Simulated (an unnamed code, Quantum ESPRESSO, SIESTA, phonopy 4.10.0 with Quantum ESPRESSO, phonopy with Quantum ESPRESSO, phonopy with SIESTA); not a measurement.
# RePb (Pm-3m): what a setting does to phonons from forces

Which setting is enough for the force constants of RePb (Pm-3m)?

Method: DFT PBE, scalar-relativistic, plane waves, JTH PAW pseudopotentials (first level), in Quantum ESPRESSO 7.5.

Most raw output is cut from this account.

The structure was built from a prototype and need not be the compound's stable phase.

**1. The starting structure**

Symmetry: Pm-3m, No. 221, cubic system. The conventional cell has a = 3.517 Å, b = 3.517 Å, c = 3.517 Å, α = 90.00°, β = 90.00°, γ = 90.00°. Nearest to Pb lie 8 Re at 3.05 Å. Nearest to Re lie 8 Pb at 3.05 Å. Farther neighbours are not listed.

**2. A probe with smearing**

A cheap run with smearing and empty bands tells whether the crystal has a gap, which sets the smearing width and the k meshes later on.

This step: DFT PBE, scalar-relativistic, plane waves, PAW; PAW set soft_1 (unnamed code).

input.yaml reads:

```yaml
crystal:
  lattice:
    - [3.5171943, 0.0, 0.0]
    - [0.0, 3.5171943, 0.0]
    - [0.0, 0.0, 3.5171943]
  atoms:
    - { symbol: Pb, position: [0.0, 0.0, 0.0] }
    - { symbol: Re, position: [0.5, 0.5, 0.5] }
kpoints:
  mp_grid: { grid: [6, 6, 6] }
hamiltonian:
  xc: pbe
  pseudopotentials: { kind: paw, paw: { folder: soft_1 } }
scf:
  occupations: { method: gaussian, width: 0.1 }
output:
  forces: true
  stress: true
  eigenvalues: true
```

Started as:

```
$ dft run input.yaml --threads 4 --pin off --max-ram 9216MiB --backend cpu --events-out ev --progress --plain --runs-dir out
```

Wall time 0.38 s (4 threads of Intel Xeon at 2.60GHz (Ice Lake), shared host); peak memory 0.36 GiB.

Numbers from this step:

```
pressure          : -14.49 GPa
volume per atom   : 21.75 Å³
gap on the k-mesh : 0 eV
```

No gap opens on this mesh, so smearing is kept; the start stands at -14 GPa.

**3. The level's own cell, Quantum ESPRESSO PBE**

A level has its own equilibrium cell, which is sought here. Plane waves with JTH PAW potentials: the basis doesn't move with the atoms and converges with the cutoff.

This step: DFT PBE, scalar-relativistic, plane waves, JTH PAW pseudopotentials (Quantum ESPRESSO 7.5).

relax.py reads:

```python
import os
import numpy as np
from ase.io import read, write
from ase.calculators.espresso import Espresso, EspressoProfile
from ase.constraints import FixSymmetry
from ase.optimize import BFGS
from ase.filters import FrechetCellFilter

def calculator(label):
    return Espresso(profile=EspressoProfile(command='mpirun -n 4 pw.x -nk 4', pseudo_dir=os.path.abspath('pseudo')), directory=label,
                    pseudopotentials={'Pb': 'Pb.upf', 'Re': 'Re.upf'}, kpts=(12, 12, 12),
                    input_data=dict(ecutwfc=54.0, ecutrho=270.0, occupations='smearing', smearing='fd', degauss=0.00735, conv_thr=1e-10,
                                    mixing_beta=0.7, electron_maxstep=200, tprnfor=True, tstress=True))

atoms = read('POSCAR')
atoms.set_constraint(FixSymmetry(atoms, symprec=1e-3))
atoms.calc = calculator('relax')
opt = BFGS(FrechetCellFilter(atoms), trajectory='relax.traj')
if not opt.run(fmax=0.002, steps=80):
    raise RuntimeError('relaxation not converged')
print('cell', atoms.cell.cellpar().round(4), 'volume per atom', round(atoms.get_volume() / len(atoms), 4))
```

POSCAR reads:

```
Pb Re
 1.0000000000000000
     3.5171942999999999    0.0000000000000000    0.0000000000000000
     0.0000000000000000    3.5171942999999999    0.0000000000000000
     0.0000000000000000    0.0000000000000000    3.5171942999999999
 Pb  Re 
   1   1
Direct
  0.0000000000000000  0.0000000000000000  0.0000000000000000
  0.5000000000000000  0.5000000000000000  0.5000000000000000
```

Started as:

```
$ python relax.py
```

The steps of the relaxation:

| step | energy less that of the first step (eV) | volume (Å³) |
| --- | --- | --- |
| 1 | 0.0000 | 43.51 |
| 2 | -0.1331 | 41.74 |
| 3 | -0.2356 | 37.57 |
| 4 | -0.2464 | 38.47 |
| 5 | -0.2462 | 38.36 |
| 6 | -0.2462 | 38.35 |

| conventional cell, symmetrised | before | after | change |
| --- | --- | --- | --- |
| a (Å) | 3.517 | 3.372 | -4.1 % |
| b (Å) | 3.517 | 3.372 | -4.1 % |
| c (Å) | 3.517 | 3.372 | -4.1 % |
| volume (Å³/atom) | 21.75 | 19.17 | -11.9 % |

Final coordinates:

```xyz
2
Lattice="3.3723 0.0000 0.0000 0.0000 3.3723 0.0000 0.0000 0.0000 3.3723" Properties=species:S:1:pos:R:3 pbc="T T T"
Pb    0.0000    0.0000    0.0000
Re    1.6861    1.6861    1.6861
```

Numbers from this step:

* volume per atom: 19.17 Å³

The cutoff is raised for this step, since the stress converges more slowly than the forces and a low one would shrink the cell.

**4. Displaced cells, Quantum ESPRESSO PBE (own cell)**

At the zone centre all cells move alike, so single atoms of the unit cell are moved, by 0.02 Å along the few directions that symmetry leaves unlike. A plane-wave run of another program serves as the yardstick of the series.

forces.py reads:

```python
import os
import numpy as np
from ase.io import read, write
from ase.calculators.espresso import Espresso, EspressoProfile
from glob import glob

def calculator(label):
    return Espresso(profile=EspressoProfile(command='mpirun -n 4 pw.x -nk 4', pseudo_dir=os.path.abspath('pseudo')), directory=label,
                    pseudopotentials={'Pb': 'Pb.upf', 'Re': 'Re.upf'}, kpts=(12, 12, 12),
                    input_data=dict(ecutwfc=40.0, ecutrho=200.0, occupations='smearing', smearing='fd', degauss=0.00735, conv_thr=1e-10,
                                    mixing_beta=0.7, electron_maxstep=200, tprnfor=True, tstress=False))

forces = []
for name in sorted(glob('POSCAR-*')):
    atoms = read(name, format='vasp')
    atoms.calc = calculator(name.replace('POSCAR', 'disp'))
    forces.append(atoms.get_forces())
    print(name, 'energy', round(atoms.get_potential_energy(), 6), 'eV  largest force', round(float(abs(forces[-1]).max()), 5), 'eV/A', flush=True)
np.save('forces.npy', np.array(forces))
```

POSCAR reads:

```
Pb Re
 1.0000000000000000
     3.3722616999999988    0.0000000000000000    0.0000000000000000
     0.0000000000000000    3.3722616999999988    0.0000000000000000
     0.0000000000000000    0.0000000000000000    3.3722616999999988
 Pb  Re 
   1   1
Direct
  0.0000000000000000  0.0000000000000000  0.0000000000000000
  0.5000000000000000  0.5000000000000000  0.5000000000000000
```

displace.py reads:

```python
import phonopy
from phonopy.interface.calculator import read_crystal_structure, write_supercells_with_displacements

cell, info = read_crystal_structure('POSCAR', interface_mode='vasp')
ph = phonopy.Phonopy(cell, supercell_matrix=[1, 1, 1], primitive_matrix='P')
ph.generate_displacements(distance=0.02)
write_supercells_with_displacements('vasp', ph.supercell, ph.supercells_with_displacements)
ph.save('phonopy_disp.yaml')
print(len(ph.supercells_with_displacements), 'displaced supercells of', len(ph.supercell), 'atoms')
```

Started as:

```
$ python displace.py
$ python forces.py
```

The largest force component is 0.12 eV/Å. The forces are taken at 40 Ry, well under the cutoff of the relaxation, so they carry a larger basis error.

**5. From forces to phonons, Quantum ESPRESSO PBE (own cell)**

Forces over shifts give the constants, symmetry fills in the rest, and the drift of the forces is removed so that the acoustic modes vanish at Γ.

phonons.py reads:

```python
import numpy as np
import phonopy

ph = phonopy.load('phonopy_disp.yaml', produce_fc=False, is_nac=False)
f = np.load('forces.npy')
ph.forces = f - f.mean(axis=1, keepdims=True)
ph.produce_force_constants()
ph.symmetrize_force_constants()
ph.run_qpoints([[0, 0, 0]])
print('THz', np.round(ph.qpoints.frequencies[0], 3))
ph.set_irreps([0, 0, 0], degeneracy_tolerance=0.05)
ph.show_irreps()
```

Started as:

```
$ python phonons.py
```

Worked out from the results:

| Property | Result |
| --- | --- |
| highest optical zone-centre mode (no LO-TO term) | 129.2 cm⁻¹ |
| lowest optical zone-centre mode | 129.2 cm⁻¹ |

No LO-TO term; unit eigenvectors of the mass-weighted matrix. Modes at Γ, with each element's share of the kinetic energy:

| mode | frequency (cm⁻¹) | symmetry | Pb % | Re % |
| --- | --- | --- | --- | --- |
| 1 | 0.0 | T1u | 53 | 47 |
| 2 | 0.0 | T1u | 53 | 47 |
| 3 | 0.0 | T1u | 53 | 47 |
| 4 | 129.2 | T1u | 47 | 53 |
| 5 | 129.2 | T1u | 47 | 53 |
| 6 | 129.2 | T1u | 47 | 53 |

Displacements in mode 4 (129.2 cm⁻¹), the largest set to 1:
```
Pb1  0.00  0.00 -0.90
Re2  0.00  0.00  1.00
```

The lowest optical mode at Γ lies at 129 cm⁻¹.

**6. Results**

| Property | Result |
| --- | --- |
| space group after relaxation | Pm-3m |
| highest optical zone-centre mode (no LO-TO term) (first level) | 129.2 cm⁻¹ |

**Reading.** No series was obtained, because only one member ended soundly. With Quantum ESPRESSO PBE the optical modes of RePb at the zone centre lie at 129 cm⁻¹, so it is stable at Γ. Run on this crystal but set aside and not shown: cutoff 600 Ry (a faulty published potential; it missed the first level by 9.3 % in the root mean square); cutoff 80 Ry (a faulty published potential; it missed the first level by 11 % in the root mean square); cutoff 150 Ry (a faulty published potential; it missed the first level by 7.8 % in the root mean square); cutoff 250 Ry (a faulty published potential; it missed the first level by 8.3 % in the root mean square); cutoff 400 Ry (a faulty published potential; it missed the first level by 9.2 % in the root mean square). All members share one cell. Left out of this account: PBE with numerical atomic orbitals (DZP), PseudoDojo NC converted to PSML, since a potential file or the pair correction is known to be faulty here. What is said of the levels holds for those shown. These are harmonic frequencies at zero temperature: anharmonic shifts and linewidths and thermal expansion are left out. Spin-orbit coupling is left out, which can matter for the heavy elements here. In a metal the frequencies hang on the k mesh and the smearing, most of all near Kohn anomalies. The runs are without spin polarisation, although the cell has an odd electron count or an open d or f shell, so a magnetic state was not tested. The structure is a hypothetical one, built on a prototype.

[Host names and launcher messages were left out of these logs when they were recorded.]

[Logs are printed without paths, hosts, clocks, repeated set-up lines and the standing remarks that a program may print on its own settings, such as how far it seeks lower states.]

[Hosts, paths, dates, database ids (printed as entryN), source tags and the programs' standing remarks are cut or masked in the printed files.]
